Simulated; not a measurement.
# Levels of theory for the phonons of SiBi (built on the sites of a database entry of SnSb)

Which level is worth its cost for the vibrations of SiBi (built on the sites of a database entry of SnSb)?

Method: DFT PBEsol, scalar-relativistic, plane waves, PAW, in the first sound run; inputs show where later runs differ.

The structure was built from a prototype and need not be the compound's stable phase.

## (1) Starting point

It takes space group Fm-3m (No. 225, cubic). Conventional cell: a = 5.885 Å, b = 5.885 Å, c = 5.885 Å, α = 90.00°, β = 90.00°, γ = 90.00°. Nearest to Si lie 6 Bi at 2.94 Å. Nearest to Bi lie 6 Si at 2.94 Å. Farther neighbours are not listed.

Structure file:

```cif
data_structure
_symmetry_space_group_name_H-M 'Fm-3m'
_symmetry_Int_Tables_number 225
_cell_length_a 5.8850
_cell_length_b 5.8850
_cell_length_c 5.8850
_cell_angle_alpha 90.000
_cell_angle_beta 90.000
_cell_angle_gamma 90.000
_cell_volume 203.82
loop_
_atom_site_label
_atom_site_type_symbol
_atom_site_symmetry_multiplicity
_atom_site_Wyckoff_symbol
_atom_site_fract_x
_atom_site_fract_y
_atom_site_fract_z
_atom_site_occupancy
Si1 Si 4 a 0.00000 0.00000 0.00000 1
Bi1 Bi 4 b 0.50000 0.00000 0.00000 1
```

## (2) Relaxation

Harmonic phonons are second derivatives at a point where the forces vanish, and they are wanted at zero stress, so atoms and cell are relaxed first.

File input.yaml:

```yaml
crystal:
  lattice:
    - [0.0, 2.9425, 2.9425]
    - [2.9425, 0.0, 2.9425]
    - [2.9425, 2.9425, 0.0]
  atoms:
    - { symbol: Si, position: [0.0, 0.0, 0.0] }
    - { symbol: Bi, position: [0.5, 0.5, 0.5] }
kpoints:
  mp_grid: { grid: [12, 12, 12] }
hamiltonian:
  xc: pbesol
scf:
  occupations: { method: gaussian, width: 0.1 }
output:
  forces: true
  stress: true
  eigenvalues: true
  write_density: true
  write_potential: true
  elf: true
  volumetric_format: npy
relax:
  adjacent_minimum: "off"
  f_tol: 0.005
  max_steps: 80
  cell: { stress_tol: 0.05 }
```

Started as:

```
$ dft run input.yaml --threads 4 --pin off --max-ram 14336MiB --backend cpu --events-out ev --progress --plain --runs-dir out
```

Numbers of over 12 decimals in the logs are rounded to 6 here.

Output:

```text
Engine: dft, aarch64-unknown-linux-gnu
Pseudopotentials: kind: paw
Pseudopotential: Si, paw, valence charge 4, recommended cutoff 420 eV (normal), Si.paw
Pseudopotential: Bi, paw, valence charge 15, recommended cutoff 420 eV (normal), Bi.paw
Functional definition: PBEsol
  exchange = pbesol_x
  correlation = pbesol_c
Crystal: 2 atoms, lattice volume = 50.954 Å³
Basis set: ecut = 420 eV, 965 PW (Γ), exchange–correlation on 60×60×60 points (8 copies of the dense FFT grid, shifted against one another)
Bands: 14, of which v1, the nominal top of the filled ones, is band 10 counted from 1 (9 counted from 0)
Symmetry: 48 space group operations
Space group: Fm-3m (ITA 225), of the structure as read, at distance tolerance 3.7e-5 Å
k-points: 72 of 1728
Non-local potential: Si, projectors of the file, l = 0: 2, l = 1: 2, l = 2: 2
Non-local potential: Bi, projectors of the file, l = 0: 2, l = 1: 2, l = 2: 2, l = 3: 2
PAW form: soft (Blöchl's): semilocal exchange-correlation on the pseudo side does not see the compensation charge
PAW frozen core: Si, regenerated for the run's functional, and the local potential with it (the file was generated under x = pbe(κ = 0.804, μ = 0.219515), c = pbe(β = 0.066725))
PAW frozen core: Bi, regenerated for the run's functional, and the local potential with it (the file was generated under x = pbe(κ = 0.804, μ = 0.219515), c = pbe(β = 0.066725))
PAW one-centre angular grid: Si, 110 points (default); XC on 64 Gauss nodes
PAW one-centre angular grid: Bi, 590 points (default); XC on 64 Gauss nodes
Initial density: superposition of atomic densities (neutral atoms: chi_scale 0, normalization atom), corrected by the library's trained network
Initial wavefunctions: pseudopotential atomic-orbital guess
Functional: x = pbesol(κ = 0.804, μ = 0.123457), c = pbesol(β = 0.046)
SCF iter   1: F=—  HF=-12862.727314 eV  |F-HF|=—  |Δ(HF+E_count)|=         —  Δρ=2.40e-3  dr2=4.93e-3  ethr=1.77e-3  ⟨swp⟩=5.7  Hψ=5775  notcnv=0
preconditioner: auto → Kerker (q_TF=auto, 2.315 Å⁻¹)  [metal: Δε(μ)=0.042 eV  Ē_g=18.465 eV  σ=0.100 eV  W_gap=0.23  n_scr=14 (ndim 8)  ℏωp=22.7 eV  f_vac=0.000  D(μ)=1.10/eV (n_scr^D=8)]
SCF iter   2: F=—  HF=-12862.725385 eV  |F-HF|=—  |Δ(HF+E_count)|=   1.93e-3  Δρ=1.60e-3  dr2=2.20e-3  ethr=2.60e-5  ⟨swp⟩=1.7  Hψ=1683  notcnv=0
SCF iter   3: F=—  HF=-12862.724944 eV  |F-HF|=—  |Δ(HF+E_count)|=   4.41e-4  Δρ=5.91e-4  dr2=1.26e-4  ethr=1.16e-5  ⟨swp⟩=3.0  Hψ=1678  notcnv=0
SCF iter   4: F=—  HF=-12862.724884 eV  |F-HF|=—  |Δ(HF+E_count)|=   6.01e-5  Δρ=2.00e-4  dr2=2.27e-5  ethr=6.63e-7  ⟨swp⟩=2.1  Hψ=1459  notcnv=0
SCF iter   5: F=—  HF=-12862.724890 eV  |F-HF|=—  |Δ(HF+E_count)|=   6.23e-6  Δρ=8.91e-5  dr2=5.36e-6  ethr=1.20e-7  ⟨swp⟩=2.1  Hψ=1395  notcnv=0
SCF iter   6: F=—  HF=-12862.724888 eV  |F-HF|=—  |Δ(HF+E_count)|=   1.43e-6  Δρ=1.28e-5  dr2=1.00e-7  ethr=2.82e-8  ⟨swp⟩=2.3  Hψ=1638  notcnv=0
SCF iter   7: F=-12862.724888 eV  HF=-12862.724888 eV  |F-HF|=6.12e-9  |Δ(HF+E_count)|=   1.58e-8  Δρ=3.46e-6  dr2=7.45e-9  ethr=5.26e-10  ⟨swp⟩=9.8  Hψ=6386  notcnv=0
SCF 1 converged in 7 iterations: F = -12862.724888 eV  dr2 = 7.45e-9
  greatest PAW one-centre occupation: 0.987 electrons in one spin orbital (limit 2), on the Bi atom at site 1 (counted from 0), in its partial waves of l = 2
relax step   1: F+E_penalty+E_count = -12862.72488833 eV  Δ(F+E_penalty+E_count) = +0.000e0 eV  max|allowed force component| = 4.684e-29 eV/Å  Δτ_max = 0.0000 Å  P = -2.762 GPa  Ω = 50.954 Å³  (7 SCF iters, dr2 threshold 1.00e-7 eV, accepted)
Crystal: 2 atoms, lattice volume = 47.218 Å³
Basis set: ecut = 420 eV, 941 PW (Γ), exchange–correlation on 60×60×60 points (8 copies of the dense FFT grid, shifted against one another)
Initial density: handed on by an earlier stage of this run
Initial wavefunctions: those handed on with the density
iter 1 solved again at ethr=2.31e-5 eV; its pass at ethr=3.10e-3 eV (dr2=4.39e-3 eV) is discarded
SCF iter   1: F=—  HF=-12862.735972 eV  |F-HF|=—  |Δ(HF+E_count)|=         —  Δρ=2.44e-3  dr2=4.68e-3  ethr=2.31e-5  ⟨swp⟩=2.0  Hψ=7298  notcnv=0
preconditioner: auto → Kerker (q_TF=auto, 2.344 Å⁻¹)  [metal: Δε(μ)=0.037 eV  Ē_g=18.767 eV  σ=0.100 eV  W_gap=0.21  n_scr=14 (ndim 8)  ℏωp=23.6 eV  f_vac=0.000  D(μ)=1.10/eV (n_scr^D=8)]
SCF iter   2: F=—  HF=-12862.735016 eV  |F-HF|=—  |Δ(HF+E_count)|=   9.56e-4  Δρ=1.49e-3  dr2=1.62e-3  ethr=2.31e-5  ⟨swp⟩=1.0  Hψ=1008  notcnv=0
SCF iter   3: F=—  HF=-12862.734682 eV  |F-HF|=—  |Δ(HF+E_count)|=   3.34e-4  Δρ=3.04e-4  dr2=5.84e-5  ethr=8.51e-6  ⟨swp⟩=2.0  Hψ=1152  notcnv=0
SCF iter   4: F=—  HF=-12862.734699 eV  |F-HF|=—  |Δ(HF+E_count)|=   1.71e-5  Δρ=6.94e-5  dr2=3.73e-6  ethr=3.07e-7  ⟨swp⟩=1.5  Hψ=1105  notcnv=0
SCF iter   5: F=-12862.734699 eV  HF=-12862.734699 eV  |F-HF|=4.95e-9  |Δ(HF+E_count)|=   2.91e-7  Δρ=1.35e-5  dr2=5.69e-8  ethr=1.05e-9  ⟨swp⟩=8.1  Hψ=7295  notcnv=0
SCF 2 converged in 5 iterations: F = -12862.734699 eV  dr2 = 5.69e-8
relax step   2: F+E_penalty+E_count = -12862.73469927 eV  Δ(F+E_penalty+E_count) = -9.811e-3 eV  max|allowed force component| = 4.217e-29 eV/Å  Δτ_max = 0.0000 Å  P = +2.335 GPa  Ω = 47.218 Å³  energy of the carried Pulay correction = +6.369e-4 eV  (5 SCF iters, dr2 threshold 2.00e-7 eV, accepted)
Crystal: 2 atoms, lattice volume = 48.859 Å³
iter 1 solved again at ethr=5.28e-6 eV; its pass at ethr=3.10e-3 eV (dr2=1.00e-3 eV) is discarded
SCF iter   1: F=—  HF=-12862.745380 eV  |F-HF|=—  |Δ(HF+E_count)|=         —  Δρ=1.14e-3  dr2=1.10e-3  ethr=5.28e-6  ⟨swp⟩=2.0  Hψ=7346  notcnv=0
preconditioner: auto → Kerker (q_TF=auto, 2.331 Å⁻¹)  [metal: Δε(μ)=0.042 eV  Ē_g=18.661 eV  σ=0.100 eV  W_gap=0.23  n_scr=14 (ndim 8)  ℏωp=23.2 eV  f_vac=0.000  D(μ)=1.08/eV (n_scr^D=8)]
SCF iter   2: F=—  HF=-12862.745161 eV  |F-HF|=—  |Δ(HF+E_count)|=   2.19e-4  Δρ=6.96e-4  dr2=3.74e-4  ethr=5.28e-6  ⟨swp⟩=1.0  Hψ=1008  notcnv=0
SCF iter   3: F=—  HF=-12862.745088 eV  |F-HF|=—  |Δ(HF+E_count)|=   7.33e-5  Δρ=1.48e-4  dr2=1.43e-5  ethr=1.97e-6  ⟨swp⟩=2.0  Hψ=1151  notcnv=0
SCF iter   4: F=—  HF=-12862.745092 eV  |F-HF|=—  |Δ(HF+E_count)|=   3.79e-6  Δρ=3.48e-5  dr2=1.01e-6  ethr=7.55e-8  ⟨swp⟩=1.5  Hψ=1107  notcnv=0
SCF iter   5: F=-12862.745092 eV  HF=-12862.745092 eV  |F-HF|=1.19e-9  |Δ(HF+E_count)|=   6.65e-8  Δρ=7.10e-6  dr2=1.87e-8  ethr=1.05e-9  ⟨swp⟩=10.6  Hψ=8142  notcnv=0
SCF 3 converged in 5 iterations: F = -12862.745092 eV  dr2 = 1.87e-8
  Residual-converged pass: ⟨swp⟩=1.1  Hψ=1300  notcnv=0  max |occ|·‖R‖ = 7.1e-9 eV (tolerance 1.0e-8 eV)  dr2=1.87e-8  dr2_onsite=1.06e-8  max |Δocc| = 1.1e-9
relax step   3: F+E_penalty+E_count = -12862.74509184 eV  Δ(F+E_penalty+E_count) = -1.039e-2 eV  max|allowed force component| = 1.705e-28 eV/Å  Δτ_max = 0.0000 Å  P = -0.172 GPa  Ω = 48.859 Å³  energy of the carried Pulay correction = +3.512e-4 eV  (5 SCF iters, dr2 threshold 2.00e-7 eV, accepted)
[...]
relax step   4: F+E_penalty+E_count = -12862.74517764 eV  Δ(F+E_penalty+E_count) = -8.581e-5 eV  max|allowed force component| = 1.346e-28 eV/Å  Δτ_max = 0.0000 Å  P = -0.009 GPa  Ω = 48.743 Å³  energy of the carried Pulay correction = +3.712e-4 eV  (3 SCF iters, dr2 threshold 7.39e-8 eV, accepted)
Initial wavefunctions: pseudopotential atomic-orbital guess (no wavefunctions were taken with the density)
iter 1 solved again at ethr=3.13e-7 eV; its pass at ethr=3.10e-3 eV (dr2=5.94e-5 eV) is discarded
SCF iter   1: F=—  HF=-12862.744794 eV  |F-HF|=—  |Δ(HF+E_count)|=         —  Δρ=4.83e-5  dr2=2.59e-7  ethr=3.13e-7  ⟨swp⟩=3.4  Hψ=8731  notcnv=0
preconditioner: auto → Kerker (q_TF=auto, 2.332 Å⁻¹)  [metal: Δε(μ)=0.042 eV  Ē_g=18.656 eV  σ=0.100 eV  W_gap=0.23  n_scr=14 (ndim 8)  ℏωp=23.2 eV  f_vac=0.000  D(μ)=1.08/eV (n_scr^D=8)]
SCF iter   2: F=—  HF=-12862.744813 eV  |F-HF|=—  |Δ(HF+E_count)|=   1.94e-5  Δρ=2.62e-5  dr2=8.36e-8  ethr=1.36e-9  ⟨swp⟩=2.3  Hψ=1632  notcnv=0
SCF iter   3: F=—  HF=-12862.744813 eV  |F-HF|=—  |Δ(HF+E_count)|=   3.28e-8  Δρ=2.76e-6  dr2=4.35e-9  ethr=4.40e-10  ⟨swp⟩=2.5  Hψ=1704  notcnv=0
SCF iter   4: F=—  HF=-12862.744813 eV  |F-HF|=—  |Δ(HF+E_count)|=  4.95e-10  Δρ=8.03e-7  dr2=4.64e-10  ethr=2.29e-11  ⟨swp⟩=2.6  Hψ=1588  notcnv=0
SCF iter   5: F=-12862.744813 eV  HF=-12862.744813 eV  |F-HF|=5.46e-12  |Δ(HF+E_count)|=  2.00e-11  Δρ=2.61e-7  dr2=1.93e-11  ethr=1.00e-12  ⟨swp⟩=5.0  Hψ=5062  notcnv=0
SCF 5 converged in 5 iterations: F = -12862.744813 eV  dr2 = 1.93e-11
relax step   5: F+E_penalty+E_count = -12862.74481314 eV  Δ(F+E_penalty+E_count) = +3.645e-4 eV  max|allowed force component| = 4.214e-29 eV/Å  Δτ_max = 0.0000 Å  P = -0.010 GPa  Ω = 48.743 Å³  stress off target by 1.01e-2 GPa  SCF on the basis re-selected at this cell (its energy is not comparable with the rows above)  (5 SCF iters)
basis re-selected at this cell: Δ(F+E_penalty+E_count) = +3.645e-4 eV, ΔP = -0.001 GPa vs the last step (what re-selecting the basis moved, of the pressure what is left beyond the Pulay correction that the steps carried, after the strain that the cell walked since its last selection, with what the two solves' SCF thresholds leave and, on support functions, any second-order correction that the steps lacked; it is no m [...]
SCF converged after 5 iterations
Free energy (F): -12862.744813 eV
Harris-Foulkes:  -12862.744813 eV  (|F-HF|=5.46e-12)
Internal energy: -12862.739395 eV  (E = F + TS)
E sigma→0 (E₀):  -12862.742104 eV
Entropy (-TS):   -0.005418 eV (-2.709 meV/atom)
Fermi energy:    10.109760 eV
--- Per-component energies (eV) ---
  E_band       = -82.942791
  E_kinetic    = 341.814493
  E_local      = -1558.403065  (includes V_loc(G=0)·N_el)
  E_nonlocal   = 588.156961
  E_hartree    = 512.991551
  E_xc         = -204.520062
  E_vxc        = -190.463227  (∫ρ·V_xc dr)
  E_paw        = -11008.576860  (= ΣΔE_a)
  E_vpaw       = -290.030575  (= ΣTr[D̂ρ^β])
  E_aug_tail   = -0.000456  (compensation charges beyond the density's cutoff)
  E_ewald      = -1534.323269
  E_core_change = 0.121313  (= ΣΔE_core)
  E_smearing   = -0.005418  (= −TS)
  E_closure    = 0.000000  (closes the sum)
  Σ components = -12862.744813   (vs F -12862.744813, Δ=0.00e0)
--- Forces (eV/Å), atoms counted from 1 ---
  atom   1  Si    -0.00000000     0.00000000     0.00000000
  atom   2  Bi     0.00000000    -0.00000000    -0.00000000
  max |Σ_I F_I| component: 8.40e-29 eV/Å
--- Stress (GPa, compression-positive) ---
       -0.010141      -0.000000      -0.000000
       -0.000000      -0.010141      -0.000000
       -0.000000      -0.000000      -0.010141
  P = ⅓ Tr σ = -0.0101 GPa (-0.101 kbar)
--- Band table (eV; the first three rows and the last of 72) ---
  k-point 0: bands = [... 6 lower, 7.3864, 9.4176, 9.4176, 9.4176, 14.9924, 14.9924, 14.9924, 15.5255]
  k-point 1: bands = [... 6 lower, 6.7468, 9.4237, 9.4237, 9.8356, 14.4752, 14.4752, 14.5633, 15.5107]
  k-point 2: bands = [... 6 lower, 5.5330, 9.4538, 9.4538, 10.3974, 13.5286, 13.5286, 13.8039, 15.6731]
  k-point 71: bands = [... 6 lower, 2.9440, 5.3846, 5.3846, 11.4139, 11.6339, 15.7709, 15.7709, 18.6525]
--- Relaxed structure (4 steps of the walk, 4 accepted, 1 SCFs on fresh bases) ---
  F+E_penalty+E_count = -12862.74481314 eV   max|allowed force component| = 4.214e-29 eV/Å   (the final SCF, on the basis selected at the relaxed cell)
  cell:  # Å, volume = 48.7433 Å³
    - [0, 2.899312, 2.899312]
    - [2.899312, 0, 2.899312]
    - [2.899312, 2.899312, 0]
  atoms:
    - { symbol: Si, position: [0, 0, 0] }
    - { symbol: Bi, position: [0.500000, 0.5, 0.500000] }
```

The job ended after 4.7 s (4 threads of Arm Neoverse V1, shared host; peak memory 0.39 GiB).

Relaxation path:

```
step  energy less that of the first step (eV)  largest force component (eV/Å)  pressure (GPa)  volume (Å³)
   1                                   0.0000                          0.0000           -2.76        50.95
   2                                  -0.0098                          0.0000            2.33        47.22
   3                                  -0.0202                          0.0000           -0.17        48.86
   4                                  -0.0203                          0.0000           -0.01        48.74
  5*                                  -0.0199                          0.0000           -0.01        48.74
```

Relaxation steps marked * repeat the geometry before them on a plane-wave basis chosen anew for their cell, so energy and pressure can jump there.

The run keeps the 48 symmetry operations that it works with, so distortions that break them were not tested.

| conventional cell, symmetrised | before | after | change |
| --- | --- | --- | --- |
| a (Å) | 5.885 | 5.799 | -1.5 % |
| b (Å) | 5.885 | 5.799 | -1.5 % |
| c (Å) | 5.885 | 5.799 | -1.5 % |
| volume (Å³/atom) | 25.48 | 24.37 | -4.3 % |

The relaxed structure:

```xyz
2
Lattice="0.0000 2.8993 2.8993 2.8993 0.0000 2.8993 2.8993 2.8993 0.0000" Properties=species:S:1:pos:R:3 pbc="T T T"
Si    0.0000    0.0000    0.0000
Bi    2.8993    2.8993    2.8993
```

This step gave:

* pressure: -0.01014 GPa
* volume per atom: 24.37 Å³
* gap on the k-mesh: 0 eV

Valence density in the ac plane of the conventional cell at fractional y = 0.000, with atoms of Si and Bi within 0.2 Å of it. It is the smooth field of the valence electrons, not physical close to the nuclei.

Ten even steps from '_' (0.1 e/Å³) to '@' (7.4 e/Å³), each cell a mean:
```
____________--##%%++..__________
____________..--==::____________
________________________________
________________________________
________________________________
--::________________________..--
%%++..______________________--##
@@**::____________________..==%%
**==..______________________::++
....__________________________..
________________________________
________________________________
______________....______________
____________::++**--..__________
__________..==%%@@**::__________
```
Columns run along a (5.8 Å), rows up along c (5.8 Å), edges of the conventional cell, whose origin can differ from the input's. Atoms in or near the plane, at fractional coordinates: Si at (0.00, 0.00), Si at (0.50, 0.50), Bi at (0.50, 0.00), Bi at (0.00, 0.50).

ELF in the ac plane of the conventional cell at fractional y = 0.000, with atoms of Si and Bi within 0.2 Å of it. It is the smooth field of the valence electrons, not physical close to the nuclei.

Values, 15 rows by 16 columns, each cell a mean:
```
0.50 0.57 0.76 0.66 0.47 0.42 0.34 0.15 0.13 0.24 0.41 0.43 0.57 0.75 0.66 0.50
0.67 0.71 0.69 0.52 0.38 0.39 0.41 0.35 0.33 0.40 0.41 0.38 0.44 0.62 0.71 0.68
0.75 0.68 0.50 0.30 0.23 0.32 0.39 0.42 0.43 0.41 0.36 0.26 0.25 0.41 0.61 0.73
0.54 0.48 0.33 0.18 0.15 0.26 0.41 0.51 0.53 0.47 0.33 0.19 0.15 0.26 0.43 0.53
0.43 0.41 0.35 0.25 0.23 0.38 0.59 0.72 0.74 0.66 0.48 0.28 0.22 0.31 0.39 0.42
0.34 0.40 0.40 0.37 0.42 0.62 0.72 0.71 0.69 0.71 0.68 0.50 0.38 0.39 0.42 0.37
0.14 0.25 0.41 0.42 0.56 0.74 0.68 0.50 0.50 0.57 0.75 0.66 0.47 0.42 0.35 0.16
0.16 0.19 0.40 0.44 0.60 0.77 0.65 0.50 0.56 0.54 0.76 0.69 0.48 0.42 0.30 0.13
0.20 0.33 0.42 0.41 0.52 0.70 0.69 0.56 0.54 0.64 0.74 0.61 0.43 0.41 0.38 0.24
0.41 0.42 0.39 0.33 0.35 0.53 0.69 0.76 0.77 0.74 0.62 0.41 0.31 0.36 0.41 0.41
0.45 0.42 0.33 0.21 0.18 0.31 0.50 0.63 0.66 0.57 0.39 0.21 0.17 0.27 0.39 0.44
0.64 0.56 0.38 0.21 0.17 0.27 0.39 0.45 0.46 0.42 0.33 0.20 0.17 0.29 0.49 0.61
0.77 0.72 0.59 0.39 0.30 0.36 0.40 0.42 0.41 0.41 0.38 0.32 0.32 0.50 0.68 0.76
0.56 0.64 0.72 0.59 0.43 0.41 0.40 0.26 0.22 0.33 0.41 0.41 0.51 0.69 0.71 0.58
0.56 0.54 0.76 0.69 0.48 0.42 0.31 0.13 0.16 0.20 0.40 0.43 0.59 0.77 0.65 0.49
```
Columns run along a (5.8 Å), rows up along c (5.8 Å), edges of the conventional cell, whose origin can differ from the input's. Atoms in or near the plane, at fractional coordinates: Si at (0.00, 0.00), Si at (0.50, 0.50), Bi at (0.50, 0.00), Bi at (0.00, 0.50).

Electrostatic potential energy in the ac plane of the conventional cell at fractional y = 0.000, with atoms of Si and Bi within 0.2 Å of it. With pseudopotentials it is smooth inside the atoms' cores, unlike the true potential.

Ten even steps from '0' (-88 eV) to '9' (12 eV), each cell a mean:
```
3589984002699964
6799997446899986
9999999888999999
9999999999999999
8999999999999998
4689998767999975
0269996435899840
0169986334799730
1379997546899852
6799999888999986
9999999999999999
9999999999999999
8899998778999998
5689985214799975
3479973001699863
```
Columns run along a (5.8 Å; values clipped at the 3rd and 97th percentile), rows up along c (5.8 Å), edges of the conventional cell, whose origin can differ from the input's. Atoms in or near the plane, at fractional coordinates: Si at (0.00, 0.00), Si at (0.50, 0.50), Bi at (0.50, 0.00), Bi at (0.00, 0.50).

In this step the volume went from 25.48 to 24.37 Å³/atom.

## (3) Tight relaxation

Phonons need a cell at rest on their own settings, so the relaxation is repeated with tight tolerances on forces and stress, using the mesh and the filling of the phonon run that follows.

File input.yaml:

```yaml
crystal:
  lattice:
    - [0.0, 2.8993117088, 2.8993117088]
    - [2.8993117088, 0.0, 2.8993117088]
    - [2.8993117088, 2.8993117088, 0.0]
  atoms:
    - { symbol: Si, position: [0.0, 0.0, 0.0] }
    - { symbol: Bi, position: [0.5, 0.5, 0.5] }
kpoints:
  mp_grid: { grid: [12, 12, 12] }
hamiltonian:
  xc: pbesol
scf:
  occupations: { method: methfessel_paxton, width: 0.2 }
output:
  forces: true
  stress: true
  eigenvalues: true
relax:
  adjacent_minimum: "off"
  f_tol: 0.001
  max_steps: 60
  cell: { stress_tol: 0.01 }
```

Output:

```text
[...]
Crystal: 2 atoms, lattice volume = 48.743 Å³
Basis set: ecut = 420 eV, 941 PW (Γ), exchange–correlation on 60×60×60 points (8 copies of the dense FFT grid, shifted against one another)
Bands: 14, of which v1, the nominal top of the filled ones, is band 10 counted from 1 (9 counted from 0)
Symmetry: 48 space group operations
[...]
k-points: 72 of 1728
[...]
k-point 71: bands = [... 6 lower, 2.9486, 5.3880, 5.3880, 11.4200, 11.6401, 15.7764, 15.7764, 18.6613]
--- Relaxed structure (3 steps of the walk, 3 accepted, 1 SCFs on fresh bases) ---
[...]
cell:  # Å, volume = 48.7250 Å³
    - [0, 2.898950, 2.898950]
    - [2.898950, 0, 2.898950]
    - [2.898950, 2.898950, 0]
  atoms:
    - { symbol: Si, position: [0, 0, 0] }
    - { symbol: Bi, position: [0.500000, 0.500000, 0.500000] }
[key lines of the parts left out:]
SCF converged after 7 iterations
Free energy (F): -12862.742497 eV
Fermi energy:    10.118851 eV
P = ⅓ Tr σ = -0.0001 GPa (-0.001 kbar)
```

Wall time 4.1 s (4 threads); peak memory 0.38 GiB; 13 s of CPU time.

Little changed from the start: no atom moved by 0.005 Å and no cell edge by 0.1 %.

Numbers from this step:

```yaml
pressure: -1.10e-4 GPa
volume_per_atom: 24.36 Å³
```

The forces vanish by symmetry and the pressure is 0.000 GPa, within the tolerances set. The cell now holds 24.36 Å³/atom.

(Part 1 of 4 ends here.)

[Logs are printed without paths, hosts, clocks, repeated set-up lines and the standing remarks that a program may print on its own settings, such as how far it seeks lower states.]

[Hosts, paths, dates, database ids (printed as entryN), source tags and the programs' standing remarks are cut or masked in the printed files.]
